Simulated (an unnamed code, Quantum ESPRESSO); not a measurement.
# The work function of Mg(0001), 6 layers, level by level, part 2 of 5

Wanted: work functions and the surface dipole of Mg(0001), 6 layers at several levels, with their cost.

Quantum ESPRESSO 7.5; plane-wave DFT, PBE, GBRV ultrasoft pseudopotentials; geometry and cross-check by the unnamed code with PAW datasets.

So far. Step 2 (Geometry from the unnamed code):  Held were the atoms numbered 3 and 4; the forces quoted are those on the free ones.

**3. Self-consistent run**

The work function is the vacuum level less the Fermi level, so the run needs a vacuum wide enough for a flat potential.

Level of this step: plane-wave DFT, PBE, GBRV ultrasoft pseudopotentials (Quantum ESPRESSO 7.5).

scf.in

```
&control
  prefix = 'scf'
  outdir = './out'
  pseudo_dir = './pseudo'
  calculation = 'scf'
  tprnfor = .true.
/
&system
  ibrav = 0
  nat = 6
  ntyp = 1
  ecutwfc = 40
  ecutrho = 200
  occupations = 'smearing'
  smearing = 'mv'
  degauss = 0.02
/
&electrons
  conv_thr = 1e-07
  mixing_beta = 0.4
  electron_maxstep = 120
  mixing_mode = 'local-TF'
/
ATOMIC_SPECIES
  Mg  24.3050  mg_pbe_v1.4.uspp.F.UPF
CELL_PARAMETERS angstrom
  3.20999999997226 0.00000000000000 0.00000000000000
  1.60499999998613 2.77994154612402 0.00000000000000
  0.00000000000000 0.00000000000000 29.03260000000000
ATOMIC_POSITIONS crystal
  Mg  0.666666666667 0.666666666667 0.275960190193
  Mg  -0.000000000000 0.000000000000 0.366171766979
  Mg  0.666666666667 0.666666666667 0.455110462000
  Mg  0.000000000000 0.000000000000 0.544889538000
  Mg  0.666666666667 0.666666666667 0.633828224912
  Mg  -0.000000000000 0.000000000000 0.724039795816
K_POINTS automatic
  12 12 1 0 0 0
```

Run with:

```sh
OMP_NUM_THREADS=1 mpirun -n 4 pw.x -nk 4 -in scf.in > scf.out
```

Log:

```text
Program PWSCF v.7.5 starts
[citation notice left out]

     Parallel version (MPI & OpenMP), running on       4 processor cores
     Number of MPI processes:                 4
     Threads/MPI process:                     1

     MPI processes distributed on     1 nodes
[...]
Current dimensions of program PWSCF are:
     Max number of different atomic species (ntypx) = 10
     Max number of k-points (npk) =  40000
     Max angular momentum in pseudopotentials (lmaxx) =  4
     Message from routine setup:
     using ibrav=0 with symmetry is DISCOURAGED, use correct ibrav instead

     K-points division:     npool     =       4
     Subspace diagonalization in iterative solution of the eigenvalue problem:
     a serial algorithm will be used

     G-vector sticks info
     --------------------
     sticks:   dense  smooth     PW     G-vecs:    dense   smooth      PW
     Sum         511     409    121                83665    59621   10529

     Using Slab Decomposition

     bravais-lattice index     =            0
     lattice parameter (alat)  =       6.0660  a.u.
     unit-cell volume          =    1748.3293 (a.u.)^3
     number of atoms/cell      =            6
     number of atomic types    =            1
     number of electrons       =        60.00
     number of Kohn-Sham states=           36
     kinetic-energy cutoff     =      40.0000  Ry
     charge density cutoff     =     200.0000  Ry
     scf convergence threshold =      1.0E-07
     mixing beta               =       0.4000
     number of iterations used =            8  local-TF  mixing
     Exchange-correlation=  SLA  PW   PBX  PBC
                           (   1   4   3   4   0   0   0)

     celldm(1)=   6.066021  celldm(2)=   0.000000  celldm(3)=   0.000000
     celldm(4)=   0.000000  celldm(5)=   0.000000  celldm(6)=   0.000000

     crystal axes: (cart. coord. in units of alat)
               a(1) = (   1.000000   0.000000   0.000000 )
               a(2) = (   0.500000   0.866025   0.000000 )
               a(3) = (   0.000000   0.000000   9.044424 )

     reciprocal axes: (cart. coord. in units 2 pi/alat)
               b(1) = (  1.000000 -0.577350  0.000000 )
               b(2) = (  0.000000  1.154701  0.000000 )
               b(3) = (  0.000000  0.000000  0.110565 )

     PseudoPot. # 1 for Mg read from file:
     ./pseudo/mg_pbe_v1.4.uspp.F.UPF
     Pseudo is Ultrasoft, Zval = 10.0
     Generated by new atomic code, or converted to UPF format
     Using radial grid of  821 points,  7 beta functions with:
                l(1) =   0
                l(2) =   0
                l(3) =   0
                l(4) =   1
                l(5) =   1
                l(6) =   2
                l(7) =   2
     Q(r) pseudized with  8 coefficients,  rinner =    1.200   1.200   1.200
                                                       1.200   1.200

     atomic species   valence    mass     pseudopotential
     Mg               10.00    24.30500     Mg( 1.00)

     12 Sym. Ops., with inversion, found ( 6 have fractional translation)

   Cartesian axes

     site n.     atom                  positions (alat units)
         1        Mg     tau(   1) = (   1.0000000   0.5773503   2.4959009  )
         2        Mg     tau(   2) = (   0.0000000   0.0000000   3.3118126  )
         3        Mg     tau(   3) = (   1.0000000   0.5773503   4.1162118  )
         4        Mg     tau(   4) = (   0.0000000   0.0000000   4.9282118  )
         5        Mg     tau(   5) = (   1.0000000   0.5773503   5.7326110  )
         6        Mg     tau(   6) = (   0.0000000   0.0000000   6.5485227  )

     number of k points=    19  Marzari-Vanderbilt smearing, width (Ry)=  0.0200
                       cart. coord. in units 2pi/alat
        k(    1) = (   0.0000000   0.0000000   0.0000000), wk =   0.0138889
        k(    2) = (   0.0000000   0.0962250   0.0000000), wk =   0.0833333
        k(    3) = (   0.0000000   0.1924501   0.0000000), wk =   0.0833333
        k(    4) = (   0.0000000   0.2886751   0.0000000), wk =   0.0833333
        k(    5) = (   0.0000000   0.3849002   0.0000000), wk =   0.0833333
        k(    6) = (   0.0000000   0.4811252   0.0000000), wk =   0.0833333
        k(    7) = (   0.0000000  -0.5773503   0.0000000), wk =   0.0416667
        k(    8) = (   0.0833333   0.1443376   0.0000000), wk =   0.0833333
        k(    9) = (   0.0833333   0.2405626   0.0000000), wk =   0.1666667
        k(   10) = (   0.0833333   0.3367877   0.0000000), wk =   0.1666667
[...]
k(   19) = (   0.3333333  -0.5773503   0.0000000), wk =   0.0277778

     Dense  grid:    83665 G-vectors     FFT dimensions: (  27,  27, 250)

     Smooth grid:    59621 G-vectors     FFT dimensions: (  27,  27, 225)

     Initial potential from superposition of free atoms

     starting charge      58.1986, renormalised to      60.0000

     negative rho (up, down):  7.386E-04 0.000E+00
     Starting wfcs are   30 randomized atomic wfcs +    6 random wfcs

     Self-consistent Calculation

     iteration #  1     ecut=    40.00 Ry     beta= 0.40
     Davidson diagonalization with overlap
     ethr =  1.00E-02,  avg # of iterations =  8.2

     negative rho (up, down):  1.119E-03 0.000E+00

     total energy              =    -752.14152698 Ry
     estimated scf accuracy    <       0.90786578 Ry

     iteration #  2     ecut=    40.00 Ry     beta= 0.40
[...]
negative rho (up, down):  4.714E-03 0.000E+00

[...]
total energy              =    -751.84485033 Ry
     estimated scf accuracy    <       0.46343542 Ry

     iteration #  3     ecut=    40.00 Ry     beta= 0.40
[...]
negative rho (up, down):  1.273E-02 0.000E+00

[...]
total energy              =    -751.89555237 Ry
     estimated scf accuracy    <       0.04420873 Ry

     iteration #  4     ecut=    40.00 Ry     beta= 0.40
[...]
negative rho (up, down):  1.504E-02 0.000E+00

[...]
total energy              =    -751.89650063 Ry
     estimated scf accuracy    <       0.00498646 Ry

     iteration #  5     ecut=    40.00 Ry     beta= 0.40
[...]
negative rho (up, down):  1.260E-02 0.000E+00

[...]
total energy              =    -751.89643253 Ry
     estimated scf accuracy    <       0.00167337 Ry

     iteration #  6     ecut=    40.00 Ry     beta= 0.40
[...]
negative rho (up, down):  9.980E-03 0.000E+00

[...]
total energy              =    -751.89637013 Ry
     estimated scf accuracy    <       0.00046427 Ry

     iteration #  7     ecut=    40.00 Ry     beta= 0.40
[...]
negative rho (up, down):  4.564E-03 0.000E+00

[...]
total energy              =    -751.89615203 Ry
     estimated scf accuracy    <       0.00023573 Ry

     iteration #  8     ecut=    40.00 Ry     beta= 0.40
[...]
negative rho (up, down):  1.490E-03 0.000E+00

[...]
total energy              =    -751.89614918 Ry
     estimated scf accuracy    <       0.00004568 Ry

     iteration #  9     ecut=    40.00 Ry     beta= 0.40
[...]
negative rho (up, down):  1.898E-04 0.000E+00

[...]
total energy              =    -751.89611208 Ry
     estimated scf accuracy    <       0.00003091 Ry

     iteration # 10     ecut=    40.00 Ry     beta= 0.40
[...]
negative rho (up, down):  5.142E-05 0.000E+00

[...]
total energy              =    -751.89611741 Ry
     estimated scf accuracy    <       0.00000434 Ry

     iteration # 11     ecut=    40.00 Ry     beta= 0.40
[...]
negative rho (up, down):  4.696E-05 0.000E+00

[...]
total energy              =    -751.89611792 Ry
     estimated scf accuracy    <       0.00000022 Ry

     iteration # 12     ecut=    40.00 Ry     beta= 0.40
[...]
negative rho (up, down):  4.899E-05 0.000E+00

[...]
End of self-consistent calculation

          k = 0.0000 0.0000 0.0000 (  7359 PWs)   bands (ev):

   -75.0278 -75.0278 -74.7998 -74.7998 -74.7930 -74.7916 -41.8195 -41.8195
   -41.7726 -41.7726 -41.7725 -41.7725 -41.5807 -41.5772 -41.5640 -41.5562
   -41.5562 -41.5561 -41.5561 -41.5522 -41.5514 -41.5514 -41.5492 -41.5492
    -5.5395  -5.1509  -4.4995  -3.6406  -2.5203  -1.1773   0.0275   1.7178
     3.1729   4.2884   4.6734   5.7750

          k = 0.0000 0.0962 0.0000 (  7437 PWs)   bands (ev):

   -75.0277 -75.0277 -74.7997 -74.7997 -74.7929 -74.7916 -41.8193 -41.8193
   -41.7740 -41.7740 -41.7729 -41.7729 -41.5802 -41.5769 -41.5643 -41.5578
   -41.5573 -41.5566 -41.5565 -41.5534 -41.5518 -41.5516 -41.5505 -41.5495
    -5.4038  -5.0157  -4.3650  -3.5071  -2.3878  -1.0454   0.1531   1.8447
     3.2994   4.4172   4.8056   5.9031

          k = 0.0000 0.1925 0.0000 (  7441 PWs)   bands (ev):

   -75.0274 -75.0274 -74.7994 -74.7993 -74.7925 -74.7913 -41.8188 -41.8188
   -41.7781 -41.7781 -41.7739 -41.7739 -41.5788 -41.5764 -41.5656 -41.5621
   -41.5604 -41.5577 -41.5576 -41.5571 -41.5540 -41.5528 -41.5520 -41.5503
    -4.9979  -4.6112  -3.9629  -3.1079  -1.9920  -0.6517   0.5300   2.2214
     3.6724   4.7980   5.1995   6.2766

          k = 0.0000 0.2887 0.0000 (  7439 PWs)   bands (ev):

   -75.0270 -75.0270 -74.7989 -74.7989 -74.7920 -74.7910 -41.8181 -41.8181
   -41.7836 -41.7836 -41.7753 -41.7753 -41.5770 -41.5760 -41.5694 -41.5678
   -41.5639 -41.5618 -41.5593 -41.5590 -41.5576 -41.5543 -41.5528 -41.5515
    -4.3256  -3.9414  -3.2968  -2.4469  -1.3374  -0.0040   1.1581   2.8201
     4.2181   5.0988   5.3458   5.4495

          k = 0.0000 0.3849 0.0000 (  7476 PWs)   bands (ev):

   -75.0265 -75.0265 -74.7985 -74.7984 -74.7915 -74.7907 -41.8174 -41.8174
   -41.7891 -41.7891 -41.7767 -41.7767 -41.5765 -41.5758 -41.5741 -41.5733
   -41.5676 -41.5657 -41.5608 -41.5605 -41.5589 -41.5557 -41.5539 -41.5527
    -3.3930  -3.0121  -2.3731  -1.5314  -0.4353   0.8637   2.0330   2.7824
     3.1838   3.8018   3.9318   4.6084

          k = 0.0000 0.4811 0.0000 (  7490 PWs)   bands (ev):

   -75.0262 -75.0262 -74.7981 -74.7981 -74.7911 -74.7905 -41.8169 -41.8169
   -41.7931 -41.7931 -41.7777 -41.7777 -41.5787 -41.5778 -41.5775 -41.5752
   -41.5693 -41.5676 -41.5619 -41.5616 -41.5591 -41.5567 -41.5550 -41.5536
    -2.2088  -1.8330  -1.2036  -0.3826   0.6050   0.8055   1.4329   1.9382
     2.2081   2.7572   3.1647   3.8353

[...]
the Fermi energy is     1.1897 ev

!    total energy              =    -751.89611780 Ry
     estimated scf accuracy    <          6.9E-09 Ry
     smearing contrib. (-TS)   =      -0.00126318 Ry
     internal energy E=F+TS    =    -751.89485462 Ry

     The total energy is F=E-TS. E is the sum of the following terms:
     one-electron contribution =   -3483.99617104 Ry
     hartree contribution      =    1719.00734649 Ry
     xc contribution           =    -101.15504660 Ry
     ewald contribution        =    1114.24901652 Ry

     convergence has been achieved in  12 iterations

     Forces acting on atoms (cartesian axes, Ry/au):

     atom    1 type  1   force =     0.00000000    0.00000000   -0.00047400
     atom    2 type  1   force =     0.00000000   -0.00000000    0.00075894
     atom    3 type  1   force =     0.00000000   -0.00000000    0.00218813
     atom    4 type  1   force =     0.00000000    0.00000000   -0.00218813
     atom    5 type  1   force =     0.00000000    0.00000000   -0.00075894
     atom    6 type  1   force =     0.00000000    0.00000000    0.00047400

     Total force =     0.003343     Total SCF correction =     0.000260

[...]
=------------------------------------------------------------------------------=
   JOB DONE.
=------------------------------------------------------------------------------=
```

Read from the output:

* free energy: -10230.0678 eV
* Fermi energy: 1.190 eV

The run needed 12 iterations to bring the estimated error under 1e-07 Ry; the largest force on any atom, held or free, is 0.06 eV/Å.

**4. Electrostatic potential**

The vacuum level is read from the electrostatic potential (plot_num = 11), averaged over planes.

pot.in

```
&inputpp
  prefix = 'scf'
  outdir = './out'
  filplot = 'pot.dat'
  plot_num = 11
/
```

Run with:

```sh
OMP_NUM_THREADS=1 mpirun -n 4 pp.x -in pot.in > pot.out
```

Log:

```text
[banner, memory and clock lines left out]
Program POST-PROC v.7.5 starts

          URL

     ./out/scf.save/

     IMPORTANT: XC functional enforced from input :
     Exchange-correlation= PBE
                           (   1   4   3   4   0   0   0)
     Any further DFT definition will be discarded
     Please, verify this is what you really want

     negative rho (up, down):  4.899E-05 0.000E+00

     Calling punch_plot, plot_num =  11
     Writing data to file  pot.dat
     Message from routine chdens:
     namelist plot not found or invalid, exiting
```

Numbers from this step:

* work function of the upper face: 3.712 eV
* slope of the potential above: 7.98e-4 eV/Å
* upper vacuum line continued to the top atoms, over the Fermi level: 3.708 eV
* work function of the lower face: 3.712 eV
* slope of the potential below: -4.73e-4 eV/Å
* lower vacuum line continued to the bottom atoms, over the Fermi level: 3.709 eV

The potential energy, planar mean oscillates, so the rows of the table below give means over windows of 2.61 Å about each position, cut where the curve ends. Its maxima inside the range that stand out by 2 % of the span (Å: eV): 9.3: 0.993, 12.0: 0.927, 14.5: 1.04, 17.1: 0.927, 19.7: 0.993. Its minima: 8.0: -10.9, 10.7: -10.8, 13.2: -10.9, 15.8: -10.9, 18.3: -10.8, 21.0: -10.9.

Electrostatic potential energy of an electron; zero at the Fermi level. The potential energy, planar mean by z; means over each step:

z (Å), potential energy, planar mean (eV) and a bar from the least value:
```
     1.30        3.7 ##############################
     3.92        3.7 ##############################
     6.53        0.6 ##################
     9.14       -3.7 #
    11.75       -3.9 
    14.36       -3.8 #
    16.97       -3.9 
    19.58       -3.7 #
    22.19       -1.1 ###########
    24.80        3.7 ##############################
    27.41        3.7 ##############################
```

Electrostatic potential energy in the ca plane at fractional y = 0.000, with atoms of Mg within 0.2 Å of it. With pseudopotentials it is smooth inside the atoms' cores, unlike the true potential.

Ten even steps from '0' (-55 eV) to '9' (4 eV), each cell a mean:
```
61037899999998720268999999997301589999999999
86578999999999865689999999998766789999999999
98889999888999988899998889999888999999999999
99999998888999999999998888999999999999999999
99999999888999999999998889999999999999999999
87788999989999887889999899999877899999999999
73257999999999742478999999998523689999999999
50016899999998600068999999987200489999999999
```
Columns run along c (16.0 Å, from fractional 0.35 to 0.90 of the cell; values clipped at the 3rd and 97th percentile), rows up along a (3.2 Å). Atoms in or near the plane, at fractional coordinates: Mg at (0.37, 0.00), Mg at (0.54, 0.00), Mg at (0.72, 0.00).

The vacuum is flat to 0.8 meV/Å, so its level is well defined. Inside the slab the curve depends on the local part of the pseudopotentials; only the vacuum level has a meaning of its own.

**5. Planar and running averages**

average.x takes the planar mean and smooths it over a window of one repeat.

avg.in

```
1
pot.dat
1.0
446
3
4.9256089384
```

Run with:

```sh
OMP_NUM_THREADS=1 average.x < avg.in > avg.out
```

Log:

```text
[banner, memory and clock lines left out]
Program AVERAGE v.7.5 starts

          URL

     Reading header from file  pot.dat
     Reading data from file  pot.dat
     Output written to file avg.dat

[...]
```

This step gave:

| Item | Value |
| --- | --- |
| average.x's running mean inside the slab, on the run's own zero | -2.590 eV |
| mean potential by an exact Fourier window inside the slab, on the run's own zero | -2.590 eV |

The potential energy (planar mean) oscillates, so the rows of the table below give means over windows of 2.6 Å about each position, cut where the curve ends. Its maxima inside the range that stand out by 2 % of the span (Å: eV): 9.3: 0.999, 11.9: 0.939, 14.5: 1.04, 17.1: 0.939, 19.7: 0.999. Its minima: 8.0: -10.9, 10.6: -10.9, 13.2: -10.9, 15.8: -10.9, 18.4: -10.9, 21.0: -10.9.

Electrostatic potential energy of an electron; zero at the Fermi level; window 2.6065 Å. The potential energy by z; means over each step:

```csv
z (Å),planar mean (eV),running mean (eV)
1.30,3.71,3.71
3.90,3.70,3.67
6.50,0.793,0.285
9.10,-3.71,-3.74
11.70,-3.84,-3.81
14.30,-3.73,-3.75
16.90,-3.85,-3.81
19.50,-3.70,-3.75
22.10,-1.52,-0.897
24.70,3.68,3.62
27.30,3.71,3.71
```

Where the running mean is not flat inside, average.x's window, rounded to the grid, doesn't match the spacings there.

**6. Valence density**

plot_num = 0 writes the valence density.

rho.in

```
&inputpp
  prefix = 'scf'
  outdir = './out'
  filplot = 'rho.dat'
  plot_num = 0
/
```

Run with:

```sh
OMP_NUM_THREADS=1 mpirun -n 4 pp.x -in rho.in > rho.out
```

Log:

```text
[banner, memory and clock lines left out]
Program POST-PROC v.7.5 starts

          URL

     ./out/scf.save/

     IMPORTANT: XC functional enforced from input :
     Exchange-correlation= PBE
                           (   1   4   3   4   0   0   0)
     Any further DFT definition will be discarded
     Please, verify this is what you really want

     negative rho (up, down):  4.899E-05 0.000E+00

     Calling punch_plot, plot_num =   0
     Writing data to file  rho.dat
     Message from routine chdens:
     namelist plot not found or invalid, exiting
```

Read from the output:

| Property | Result |
| --- | --- |
| electrons by integration | 60.00 e |

The valence density, planar mean oscillates, so the rows of the table below give means over windows of 2.55 Å about each position, cut where the curve ends. Its maxima inside the range that stand out by 2 % of the span (Å: e/Å³): 8.0: 1.70, 10.7: 1.65, 13.2: 1.69, 15.8: 1.69, 18.3: 1.65, 21.0: 1.70. Its minima: 9.3: 0.0873, 11.8: 0.0914, 14.5: 0.0903, 17.2: 0.0914, 19.7: 0.0873.

Mean over planes. Table of valence density, planar mean by z; means over each step:

z (Å), valence density, planar mean (e/Å³) and a bar:
```
     1.27       0.00 
     3.82       0.00 
     6.38       0.05 ####
     8.92       0.43 #############################
    11.47       0.44 ##############################
    14.03       0.43 ##############################
    16.57       0.44 ##############################
    19.12       0.43 ##############################
    21.67       0.41 ############################
    24.22       0.00 
    26.77       0.00
```

Valence density in the ca plane at fractional y = 0.000, with atoms of Mg within 0.2 Å of it. It is the smooth field of the valence electrons, not physical close to the nuclei.

Values in e/Å³, 5 rows by 16 columns, each cell a mean:
```
 5  2  0  0  0  3  4  0  0  0  1  5  0  0  0  0
 0  0  0  0  0  0  0  0  0  0  0  0  0  0  0  0
 0  0  0  0  0  0  0  0  0  0  0  0  0  0  0  0
 0  0  0  0  0  0  0  0  0  0  0  0  0  0  0  0
12  4  0  0  0  7  8  0  0  0  3 13  0  0  0  0
```
Columns run along c (16.0 Å, from fractional 0.35 to 0.90 of the cell), rows up along a (3.2 Å). Atoms in or near the plane, at fractional coordinates: Mg at (0.37, 0.00), Mg at (0.54, 0.00), Mg at (0.72, 0.00).

The density integrates to 60.000 electrons, as the 60 of the input ask.

[end of part 2 of 5]

[Logs are printed without paths, hosts, clocks, repeated set-up lines and the standing remarks that a program may print on its own settings, such as how far it seeks lower states.]

[Hosts, paths, dates, database ids (printed as entryN), source tags and the programs' standing remarks are cut or masked in the printed files.]

[Maps of the electrostatic potential energy from the unnamed code leave out the sawtooth potential of an applied field or a dipole correction, so their vacuum need not be flat; planar profiles and work functions include it.]
